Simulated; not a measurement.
# How settings change the result for AlP(100) slab, H on both faces (108 atoms), part 2 of 4

One fixed geometry of AlP(100) slab, H on both faces (108 atoms) is solved on a ladder of settings. A setting counts as converged where the r.m.s. difference of forces stays under 1 % of the r.m.s. force.

Kohn-Sham DFT, PBE, PAW (set soft_2), plane waves.

The cell: 36 Al, 36 P and 36 H. Caps of real hydrogen don't mimic the fractional bonds of a polar compound. Beside vacuum, support functions can miss their usual error bounds without a warning. Only the Γ point is sampled in the main run, in a cell whose shortest periodic width is 12 Å.

So far. Step 3 (Cutoff 300 eV): Forces differ from the reference by 18 meV/Å r.m.s., 4.0 % of their size, over a tolerance of 1 %; the energy by +31 meV/atom. The setting is coarser than the default on purpose.

### 4. Spin polarised

Spin is switched on, but no starting moments are typed.

Input file input.yaml:

```yaml
crystal:
  lattice:
    - [11.58877, 0.0, 0.0]
    - [0.0, 11.58877, 0.0]
    - [0.0, 0.0, 21.2923]
  atoms:
    [... the 108 atom lines of step 2 ...]
kpoints:
  mp_grid: { grid: [1, 1, 1] }
hamiltonian:
  xc: pbe
scf:
  occupations: { method: gaussian, width: 0.05 }
  lower_state_search: "off"
output:
  forces: true
  populations: intrinsic
  dos:
    method: { smearing: { sigma: 0.1 } }
    de: 0.1
    projected:
      site_lists:
        Al: [Al]
        H: [H]
        P: [P]
        slab: [0, 1, 2, 3, 4, 5, 6, 7, 8, 9, 10, 11, 12, 13, 14, 15, 16, 17, 18, 19, 20, 21, 22, 23, 24, 25, 26, 27, 28, 29, 30, 31, 32, 33, 34, 35, 36, 37, 38, 39, 40, 41, 42, 43, 44, 45, 46, 47, 48, 49, 50, 51, 52, 53, 54, 55, 56, 57, 58, 59, 60, 61, 62, 63, 64, 65, 66, 67, 68, 69, 70, 71]
        hydrogen: [72, 73, 74, 75, 76, 77, 78, 79, 80, 81, 82, 83, 84, 85, 86, 87, 88, 89, 90, 91, 92, 93, 94, 95, 96, 97, 98, 99, 100, 101, 102, 103, 104, 105, 106, 107]
  eigenvalues: true
magnetization:
  spin_polarized: true
```

Run with:

```bash
> dft run input.yaml --threads 4 --pin off --max-ram 8192MiB --backend cpu --events-out ev --progress --plain --runs-dir out
```

Numbers of over 12 decimals in the logs are rounded to 6 here.

What it wrote:

```text
[...]
Crystal: 108 atoms, lattice volume = 2859.547 Å³
Basis set: ecut = 420 eV, 55887 PW (Γ), exchange–correlation on 160×160×288 points (8 copies of the dense FFT grid, shifted against one another)
Bands: 270, of which v1, the nominal top of the filled ones, is band 162 counted from 1 (161 counted from 0)
Symmetry: 1 space group operations
[...]
k-points: 1
[...]
SCF iter   1: F=—  HF=-47169.472129 eV  |F-HF|=—  |Δ(HF+E_count)|=         —  Δρ=2.47e-2 (↑2.47e-2 ↓2.47e-2)  dr2=1.33e2  dr2_m=0.00e0  M=0.000 μB ∫|m|=0.000 μB  β_m=0.30  ethr=3.10e-3  ⟨swp⟩=8.0  Hψ=1521  notcnv=0  defer=57
[...]
spin=Collinear: Resta preconditioning applied to the charge; magnetization (m = ρ↑ − ρ↓) channel mixes plain (no charge-response kernel on spin).
SCF iter   2: F=—  HF=-47148.645382 eV  |F-HF|=—  |Δ(HF+E_count)|=    2.08e1  Δρ=1.43e-2 (↑1.43e-2 ↓1.43e-2)  dr2=6.01e1  dr2_m=0.00e0  M=0.000 μB ∫|m|=0.000 μB  β_m=0.34  ethr=3.10e-3  ⟨swp⟩=2.0  Hψ=432  notcnv=0  defer=96
[...]
spin=Collinear: LDOS preconditioning applied to the charge; magnetization (m = ρ↑ − ρ↓) channel mixes plain (no charge-response kernel on spin).
SCF iter   3: F=—  HF=-47143.421284 eV  |F-HF|=—  |Δ(HF+E_count)|=    5.22e0  Δρ=1.06e-2 (↑1.06e-2 ↓1.06e-2)  dr2=1.93e1  dr2_m=0.00e0  M=0.000 μB ∫|m|=0.000 μB  β_m=0.52  ethr=3.10e-3  ⟨swp⟩=4.0  Hψ=468  notcnv=0  defer=88
SCF iter   4: F=—  HF=-47142.119444 eV  |F-HF|=—  |Δ(HF+E_count)|=    1.30e0  Δρ=4.79e-3 (↑4.79e-3 ↓4.79e-3)  dr2=3.89e1  dr2_m=0.00e0  M=0.000 μB ∫|m|=0.000 μB  β_m=0.54  ethr=3.10e-3  ⟨swp⟩=4.0  Hψ=358  notcnv=0  defer=88
[...]
SCF iter  43: F=-47139.676872 eV  HF=-47139.676873 eV  |F-HF|=4.62e-8  |Δ(HF+E_count)|=   3.11e-9  Δρ=4.79e-7 (↑4.79e-7 ↓2.08e-7)  dr2=5.78e-8  dr2_m=1.56e-9  M=3.995 μB ∫|m|=4.282 μB  β_m=0.77  ethr=2.17e-11  ⟨swp⟩=4.0  Hψ=1649  notcnv=0
SCF iter  44: F=-47139.676873 eV  HF=-47139.676873 eV  |F-HF|=5.97e-9  |Δ(HF+E_count)|=   4.31e-9  Δρ=2.48e-7 (↑2.48e-7 ↓1.25e-7)  dr2=9.45e-9  dr2_m=6.30e-10  M=3.995 μB ∫|m|=4.282 μB  ethr=1.79e-11  ⟨swp⟩=3.0  Hψ=1478  notcnv=0
SCF 1 converged in 44 iterations: F = -47139.676873 eV  dr2 = 9.45e-9
[...]
SCF converged after 44 iterations
Magnetization: 3.9953 μB (163.9976 up, 160.0024 down)
Absolute magnetization: 4.2923 μB (∫|ρ↑−ρ↓|, with the PAW one-centre terms)
[...]
Per-site moments (μB) at R_I (Å): [(0.00271638, 0.958876), (0.00362973, 0.583544), (0.00064074, 0.961349), (0.00220717, 0.964910), (0.00421664, 0.965710), [...]
Free energy (F): -47139.676873 eV
[...]
Internal energy: -47139.639612 eV  (E = F + TS)
E sigma→0 (E₀):  -47139.658242 eV
Entropy (-TS):   -0.037261 eV (-0.345 meV/atom)
Fermi energy:    2.330076 eV
[...]
Σ components = -47139.676873   (vs F -47139.676873, Δ=0.00e0)
--- Forces (eV/Å), atoms counted from 1 ---
  atom   1  Al     0.38145920    -0.33269725     0.62466627
  atom   2  P     -0.62591080    -0.11076064     0.24988942
  atom   3  Al    -0.37966070    -0.09955848     0.32956575
  atom   4  P     -0.22670750    -0.10077205    -0.43114812
[...]
atom 108  H     -0.09115538    -0.01792969     0.43020999
  max |Σ_I F_I| component: 3.06e-5 eV/Å
--- Band table (eV) ---
[...]
--- intrinsic populations: 108 sites ---
  site symbol       q [e]    m [muB]
     0     Al      2.7077     0.0160
     1      P      4.9938     0.0602
     2     Al      2.6326     0.0048
[...]
107      H      1.1402     0.1127
  spilling = 0.000000 (of n_electrons = 324.000000)
```

The job ended after 58 s (4 threads of Intel Xeon 6975P-C (Granite Rapids), shared host; peak memory 4.4 GiB).

The program notes that spin was on with no starting moments.

Keys that differ from the reference: magnetization.spin_polarized = true and scf.lower_state_search = "off".

Forces differ from the reference by 30 meV/Å r.m.s., 6.8 % of their size; the energy by -3.0 meV/atom. It took 58 s and 44 cycles; the reference's time can't be set against it, since the two runs asked for unlike analyses. With spin the free energy lies 3.0 meV/atom lower, so the unpolarised reference isn't the lowest state found.

Numbers from this run:

```
free energy                             : -47139.6769 eV
free energy per atom                    : -436.4785 eV/atom
SCF cycles                              : 44
r.m.s. force component                  : 0.4503 eV/Å
longest force                           : 2.342 eV/Å
Fermi energy                            : 2.33 eV
levels partly filled by over 2 per cent : 5
total moment                            : 3.995 μB
absolute moment                         : 4.292 μB
```

Length of the force by element:

```
element  coordination  atoms  mean length of the force (eV/Å)  spread  least  most
     Al           all     36                            0.645   0.252  0.167  1.17
      H           all     36                            0.618   0.282  0.274  1.53
      P           all     36                            0.846   0.410  0.383  2.34
```

Intrinsic-atomic-orbital charges by element:

```
element  coordination  atoms  mean charge (e)  spread   least     most
     Al           all     36            0.368  0.0506   0.286    0.452
      H           all     36          -0.0762  0.0639  -0.160  -0.0029
      P           all     36           -0.291   0.177  -0.414   0.0267
```

By region:

```
  region  atoms  mean length of the force (eV/Å)  net charge (e)
    slab     72                            0.746            2.74
hydrogen     36                            0.618           -2.74
```

Magnetic moments by element:

```
element  coordination  atoms  mean moment (μB)  spread    least    most
     Al           all     36            0.0046  0.0023   6.0e-4  0.0094
      H           all     36            0.0325  0.0279   1.0e-4  0.0653
      P           all     36            0.0023  0.0017  -7.0e-4  0.0051
```

Density of states as counts of states in windows of 1 eV (from the Fermi level), total and the larger projections:

```
from (eV)  to (eV)  total up  total down  slab   P p  Al p  H s  hydrogen
      -14      -13       4.4         4.6   7.0   0.2   1.0  1.9       1.9
      -13      -12       5.8         5.8  11.4   0.3   2.7  0.1       0.1
      -12      -11      15.2        15.1  30.0   0.7   8.2  0.2       0.2
      -11      -10       5.0         5.2  10.1   0.1   2.9  0.1       0.1
      -10       -9       6.0         5.8   5.8   5.0   0.2  5.6       5.6
       -9       -8       1.0         1.1   1.6   1.0   0.1  0.4       0.4
       -8       -7      13.9        13.6  22.1  12.6   2.1  5.1       5.1
       -7       -6      21.3        20.8  33.1  18.8   5.1  8.6       8.6
       -6       -5      14.1        14.8  27.3  16.9   6.0  1.4       1.4
       -5       -4      22.2        21.7  40.0  26.5  10.1  3.5       3.5
       -4       -3      23.6        23.7  45.3  32.0  11.7  1.6       1.6
       -3       -2      13.1        11.8  23.7  18.0   5.0  0.8       0.8
       -2       -1       7.8         9.7  13.9   8.2   4.5  3.4       3.4
       -1        0       5.6         1.2   4.0   1.0   2.4  2.2       2.2
        0        1      17.5        21.7  27.6   7.1  12.1  6.0       6.0
        1        2      21.2        19.8  29.0   6.3  12.3  1.4       1.4
        2        3      27.5        27.4  36.6   7.6  20.5  2.9       2.9
```

Between -15 and -14 eV lie 11 more states.

The levels nearest the highest filled one (over half full), pooled over k-points and spins:

```
level less the highest filled one (eV)  occupation
                                -0.538           1
                                -0.503           1
                                -0.229           1
                                -0.127           1
                               -0.0475       0.956
                                     0       0.644
                                0.0348       0.269
                                0.0612       0.087
                                 0.076       0.038
                                 0.108       0.004
                                 0.116       0.002
                                 0.130           0
```

### 5. Isolated slab (cell lengthened by the program)

Periodic images along the normal couple through the vacuum; this run cuts them off.

input.yaml, as its differences from that of step 4:

```diff
@@ -7,2 +7,3 @@
     [... the 108 atom lines of step 2 ...]
+  periodic: [true, true, false]
 kpoints:
@@ -13,3 +14,2 @@
   occupations: { method: gaussian, width: 0.05 }
-  lower_state_search: "off"
 output:
@@ -28,3 +28,4 @@
   eigenvalues: true
-magnetization:
-  spin_polarized: true
+  write_density: true
+  write_potential: true
+  volumetric_format: npy
```

What it wrote:

```text
Warning: crystal.periodic: the lattice vector that does not repeat stood 0.000° off the slab's normal, 21.292 Å along it as the deck builds it. The run solves the slab on a vector along the normal, 46.525 Å long, with every atom where it was (on the deck's vector they left 9.93 Å outside them, and the widest stretch free of ions among them is 1.34 Å). [...]
crystal.periodic: the lattice vector that does not repeat stood 0.000° off the slab's normal, 21.292 Å along it as the deck builds it. The run solves the slab on a vector along the normal, 46.525 Å long, with every atom where it was (on the deck's vector they left 9.93 Å outside them, [...]
[...]
Crystal: 108 atoms, lattice volume = 6248.325 Å³
Basis set: ecut = 420 eV, 122171 PW (Γ), exchange–correlation on 160×160×640 points (8 copies of the dense FFT grid, shifted against one another)
Bands: 270, of which v1, the nominal top of the filled ones, is band 162 counted from 1 (161 counted from 0)
Symmetry: 1 space group operations
[...]
k-points: 1
[...]
SCF iter   1: F=—  HF=-47139.561463 eV  |F-HF|=—  |Δ(HF+E_count)|=         —  Δρ=4.04e-3  dr2=1.43e1  ethr=1.77e-3  ⟨swp⟩=9.0  Hψ=1792  notcnv=0  defer=53
[...]
SCF iter  26: F=—  HF=-47139.000002 eV  |F-HF|=—  |Δ(HF+E_count)|=   2.13e-7  Δρ=9.29e-7  dr2=1.40e-7  ethr=1.11e-10  ⟨swp⟩=1.0  Hψ=180  notcnv=0  defer=90
SCF iter  27: F=-47139.000002 eV  HF=-47139.000002 eV  |F-HF|=2.65e-7  |Δ(HF+E_count)|=   1.08e-7  Δρ=7.52e-7  dr2=8.45e-8  ethr=3.09e-11  ⟨swp⟩=72.0  Hψ=4300  notcnv=0
SCF 1 converged in 27 iterations: F = -47139.000002 eV  dr2 = 8.45e-8
[...]
SCF converged after 27 iterations
Free energy (F): -47139.000002 eV
[...]
Internal energy: -47138.858631 eV  (E = F + TS)
E sigma→0 (E₀):  -47138.929317 eV
Entropy (-TS):   -0.141371 eV (-1.309 meV/atom)
Fermi energy:    -3.009231 eV
[...]
Σ components = -47139.000002   (vs F -47139.000002, Δ=0.00e0)
--- Forces (eV/Å), atoms counted from 1 ---
  atom   1  Al     0.39359996    -0.34979176     0.63427048
  atom   2  P     -0.61454116    -0.09748162     0.30340459
  atom   3  Al    -0.38459934    -0.09731771     0.30300911
  atom   4  P     -0.21741892    -0.10502117    -0.42022889
[...]
atom 108  H     -0.14124916    -0.01393813     0.41622311
  max |Σ_I F_I| component: 2.42e-5 eV/Å
--- Band table (eV) ---
[...]
° read free of the cell's end (the report's vacuum.weakly_bound_levels)
--- intrinsic populations: 108 sites ---
  site symbol       q [e]
     0     Al      2.7078
     1      P      4.9997
     2     Al      2.6321
[...]
107      H      1.1339
  spilling = 0.000000 (of n_electrons = 324.000000)
```

The job ended after 54 s (4 threads; peak memory 5.4 GiB).

The program notes that it set the height of the cell itself.

Forces differ from the reference by 33 meV/Å r.m.s., 7.5 % of their size; the energy by +3.2 meV/atom. It took 54 s and 27 cycles; the reference's time can't be set against it, since the two runs asked for unlike analyses.

Numbers from this run:

```yaml
free_energy: -47139.0000 eV
free_energy_per_atom: -436.4722 eV/atom
scf_cycles: 27
r_m_s_force_component: 0.4525 eV/Å
longest_force: 2.321 eV/Å
fermi_energy: -3.009 eV
levels_partly_filled_by_over_2_per_cent: 7
potential_4p5_a_over_the_upper_face: 4.459 eV
potential_4p5_a_under_the_lower_face: 1.56 eV
```

Length of the force by element:

```
element  coordination  atoms  mean length of the force (eV/Å)  spread  least  most
     Al           all     36                            0.640   0.265  0.193  1.15
      H           all     36                            0.634   0.299  0.178  1.56
      P           all     36                            0.832   0.424  0.315  2.32
```

Intrinsic-atomic-orbital charges by element:

```
element  coordination  atoms  mean charge (e)  spread   least     most
     Al           all     36            0.370  0.0549   0.282    0.463
      H           all     36          -0.0757  0.0558  -0.151  -0.0078
      P           all     36           -0.294   0.172  -0.415   0.0193
```

By region:

```
  region  atoms  mean length of the force (eV/Å)  net charge (e)
    slab     72                            0.736            2.72
hydrogen     36                            0.634           -2.72
```

States in the cell by windows of 1 eV, zero at the Fermi level; the larger projections on atomic orbitals stand beside the total:

```
from (eV)  to (eV)  total  slab   P p  Al p  H s  hydrogen  Al s
      -14      -13    8.8   6.9   0.2   1.0  1.9       1.9   0.8
      -13      -12   11.8  11.6   0.3   2.8  0.1       0.1   2.1
      -12      -11   31.6  31.2   0.7   8.5  0.2       0.2   3.5
      -11      -10    8.7   8.6   0.1   2.5  0.0       0.0   0.5
      -10       -9   11.9   5.9   5.1   0.2  5.8       5.8   0.2
       -9       -8    2.1   1.7   1.0   0.1  0.4       0.4   0.5
       -8       -7   27.4  22.0  12.6   2.1  5.1       5.1   6.4
       -7       -6   43.8  34.6  19.5   5.3  8.8       8.8   8.1
       -6       -5   27.7  26.2  16.3   6.0  1.3       1.3   2.6
       -5       -4   45.1  41.1  27.3  10.5  3.6       3.6   2.5
       -4       -3   47.2  45.2  32.1  11.6  1.5       1.5   1.1
       -3       -2   24.4  23.5  18.2   4.7  0.6       0.6   0.3
       -2       -1   16.4  12.6   7.0   4.4  3.6       3.6   1.0
       -1        0    7.1   4.3   1.2   2.4  2.2       2.2   0.3
        0        1   39.4  27.2   7.0  12.1  6.1       6.1   3.7
        1        2   48.5  31.8   6.8  13.6  1.7       1.7   7.0
        2        3   58.0  34.7   7.3  19.6  2.6       2.6   4.9
```

Between -15 and -14 eV lie 11 more states.

The levels nearest the highest filled one (over half full), pooled over k-points and spins:

```
level less the highest filled one (eV)  occupation
                                 -1.87           2
                                 -1.85           2
                                 -1.57           2
                                 -1.54           2
                                -0.553           2
                                     0        1.26
                                0.0126       0.981
                                0.0259        0.69
                                0.0397        0.43
                                 0.048       0.305
                                0.0627        0.15
                                0.0631       0.146
```

Planar average of the electrostatic potential energy along the normal, with the Fermi level as zero, after a running mean with a triangular window 4 Å wide at its base:

```
height (Å)  potential energy (eV)
       0.0                   1.56
       1.3                   1.56
       2.6                   1.48
       3.9                  -0.08
       5.2                  -3.99
       6.7                  -5.53
       8.0                  -5.31
       9.3                  -4.92
      10.6                  -4.69
      11.9                  -4.52
      13.2                  -4.27
      14.5                  -3.84
      15.8                  -0.98
      17.2                   2.58
      18.6                   4.36
      19.9                   4.46
      21.2                   4.46
      22.5                   4.46
      23.8                   4.46
      25.2                   4.46
      26.5                   4.46
      27.8                   4.46
      29.2                   4.46
      30.5                   4.46
      31.8                   4.43
      33.1                   3.81
      34.5                   2.41
      35.8                   1.63
      37.1                   1.56
      38.4                   1.56
      39.7                   1.56
      41.1                   1.56
      42.5                   1.56
      43.8                   1.56
      45.1                   1.56
      46.4                   1.56
```

### 6. K-mesh 2×2×1

A denser mesh tests the sampling of the Brillouin zone.

input.yaml, as its differences from that of step 5:

```diff
@@ -7,5 +7,4 @@
     [... the 108 atom lines of step 2 ...]
-  periodic: [true, true, false]
 kpoints:
-  mp_grid: { grid: [1, 1, 1] }
+  mp_grid: { grid: [2, 2, 1] }
 hamiltonian:
@@ -16,5 +15,5 @@
   forces: true
-  populations: intrinsic
+  populations: true
   dos:
-    method: { smearing: { sigma: 0.1 } }
+    method: { smearing: { sigma: 0.15 } }
     de: 0.1
@@ -28,4 +27 @@
   eigenvalues: true
-  write_density: true
-  write_potential: true
-  volumetric_format: npy
```

What it wrote:

```text
[...]
Crystal: 108 atoms, lattice volume = 2859.547 Å³
Basis set: ecut = 420 eV, 55887 PW (Γ), exchange–correlation on 160×160×288 points (8 copies of the dense FFT grid, shifted against one another)
Bands: 270, of which v1, the nominal top of the filled ones, is band 162 counted from 1 (161 counted from 0)
Symmetry: 1 space group operations
[...]
k-points: 4
[...]
SCF iter   1: F=—  HF=-47146.063421 eV  |F-HF|=—  |Δ(HF+E_count)|=         —  Δρ=8.18e-3  dr2=4.17e1  ethr=1.77e-3  ⟨swp⟩=9.5  Hψ=6912  notcnv=0  defer=200
[...]
SCF iter  15: F=—  HF=-47143.487001 eV  |F-HF|=—  |Δ(HF+E_count)|=   7.06e-9  Δρ=1.26e-6  dr2=1.30e-7  ethr=4.19e-10  ⟨swp⟩=2.0  Hψ=1148  notcnv=0  defer=385
SCF iter  16: F=-47143.487001 eV  HF=-47143.487001 eV  |F-HF|=5.95e-9  |Δ(HF+E_count)|=   3.43e-9  Δρ=6.45e-7  dr2=3.05e-8  ethr=3.09e-11  ⟨swp⟩=23.0  Hψ=9970  notcnv=0
SCF 1 converged in 16 iterations: F = -47143.487001 eV  dr2 = 3.05e-8
[...]
SCF converged after 16 iterations
Free energy (F): -47143.487001 eV
[...]
Internal energy: -47143.475060 eV  (E = F + TS)
E sigma→0 (E₀):  -47143.481031 eV
Entropy (-TS):   -0.011942 eV (-0.111 meV/atom)
Fermi energy:    2.160957 eV
[...]
Σ components = -47143.487001   (vs F -47143.487001, Δ=0.00e0)
--- Forces (eV/Å), atoms counted from 1 ---
  atom   1  Al     0.38447757    -0.40735695     0.57668514
  atom   2  P     -0.59947176    -0.11537118     0.19765488
  atom   3  Al    -0.36148228    -0.10215044     0.43226108
  atom   4  P     -0.25416963    -0.10900755    -0.39821491
[...]
atom 108  H     -0.25703275    -0.01565638     0.47963665
  max |Σ_I F_I| component: 5.01e-5 eV/Å
--- Band table (eV) ---
[...]
--- Löwdin populations: 108 sites ---
  site symbol       q [e]
     0     Al      2.6685
     1      P      4.9249
     2     Al      2.6239
[...]
107      H      1.1164
  spilling = 0.011180 (of n_electrons = 324.000000)
```

Run time: 71 s. Hardware: 4 threads; peak memory 5.7 GiB; 4.5 min of CPU time.

The program notes that it cut back its work space to fit the memory limit.

Forces differ from the reference by 86 meV/Å r.m.s., 19 % of their size, far over a tolerance of 1 %; the energy by -38 meV/atom. It took 71 s and 16 cycles; the reference's time can't be set against it, since the two runs asked for unlike analyses. This is the tighter run, so the reference isn't converged in this setting (nor is this run shown to be).

[end of part 2 of 4]

[Logs are printed without paths, hosts, clocks, repeated set-up lines and the standing remarks that a program may print on its own settings, such as how far it seeks lower states.]

[Hosts, paths, dates, database ids (printed as entryN), source tags and the programs' standing remarks are cut or masked in the printed files.]
